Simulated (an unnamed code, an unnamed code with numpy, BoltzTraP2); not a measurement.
# NaTlF2 (invented, alpha-NaFeO2 type): Seebeck coefficient, 900 K against p-type doping, fitted and tested on a withheld row

System: NaTlF2 (invented, alpha-NaFeO2 type), 1 Na, 1 Tl and 2 F in the cell, space group R-3m. Cell as run: a = 6.575, b = 6.575, c = 6.575 Å, angles 31.8, 31.8, 31.8°, 4 atoms. From the study “Band extrema and thermoelectric coefficients of NaTlF2 (invented, alpha-NaFeO2 type)”.

Method: DFT PBE, scalar-relativistic, plane waves, PAW (unnamed code). Settings shared by all rows: cutoff 420 eV. Semilocal functionals usually give gaps that are too small, and light masses that are too light along with them. Spin–orbit coupling is left out, which can shift and split bands of the heavier elements. The structure was built on a prototype and is not known to exist; its stability against other structures was not tested.

Boltzmann transport in rigid bands with a constant relaxation time, without phonon drag. Mean of the diagonal.

Results; the value marked ? is withheld:

```
p-type doping (cm⁻³)  Seebeck coefficient, 900 K (μV/K)
            1.000e17                             1031.3
            1.000e18                              832.9
            3.000e18                              738.2
            1.000e19                                  ?
            3.000e19                              539.8
            1.000e20                              435.9
            3.000e20                              341.0
            1.000e21                              236.2
```

Q: What Seebeck coefficient, 900 K should the row at p-type doping = 1.000e19 cm⁻³ hold? Fit a suitable law to the other rows.

**Law.** For a non-degenerate semiconductor the Seebeck coefficient moves by (k/e) ln 10 = 198 μV/K for each decade of carriers, a straight line in log10 n. Only rows with |S| over 200 μV/K (a picked bound, near the onset of degeneracy) and past any maximum of |S| are used. In symbols, S = c0 + c1 log10 n, with Seebeck coefficient, 900 K in μV/K.

**Fit.** Least squares on 7 rows: the means are 19.2044 for log10 n and 593.614 for the value; the sums about the means are Sxx = 12.39 and Sxy = -2461.6. So c1 = Sxy/Sxx = -198.675 and c0 = 593.614 − c1 × 19.2044 = 4409.06.

```
p-type doping (cm⁻³)  log10 n  computed      fit  computed − fit
            1.000e17       17    1031.3  1031.59           -0.29
            1.000e18       18     832.9   832.91           -0.01
            3.000e18   18.477     738.2   738.14            0.06
            3.000e19   19.477     539.8   539.47            0.33
            1.000e20       20     435.9   435.56            0.34
            3.000e20   20.477     341.0   340.79            0.21
            1.000e21       21     236.2   236.89           -0.69
```

The slope is -199 μV/K a decade, 100 % of the non-degenerate 198.

**Prediction.** At p-type doping = 1.000e19 cm⁻³, log10 n = 19, so the law predicts 634.24 μV/K. The computed value is 634.5 μV/K, 0.26 above the prediction (under 0.1 % of it). The row lies between fitted rows, so this is an interpolation. The miss is smaller than the rms residual of the fit, 0.34.

Wall times in the study that this comes from, which may hold more runs than are used here (unnamed code, PBE, NaTlF2, 4 atoms, cutoff 420 eV), all on 2 threads of Arm Neoverse V2, shared host:

| run | k-mesh | dense mesh | runs | wall time |
| --- | --- | --- | --- | --- |
| SCF | 6×6×6 | – | 1 | 1 s |
| cell relaxation | 6×6×6 | – | 1 | 6 s |
| cell relaxation | 9×9×9 | – | 2 | 8.6 to 21 s each |
| SCF | 9×9×9 | – | 1 | 2.5 s |
| SCF, dense-mesh levels and bands, from a saved state | 9×9×9 | 18×18×18 | 1 | 16 s |
| SCF and states at listed k-points, from a saved state | 9×9×9 | – | 3 | 2.9 to 7.5 s each |

[Launcher and loader lines and one remark on files are left out of these logs.]

[Logs are printed without paths, hosts, clocks, repeated set-up lines and the standing remarks that a program may print on its own settings, such as how far it seeks lower states.]

[Hosts, paths, dates, database ids (printed as entryN), source tags and the programs' standing remarks are cut or masked in the printed files.]
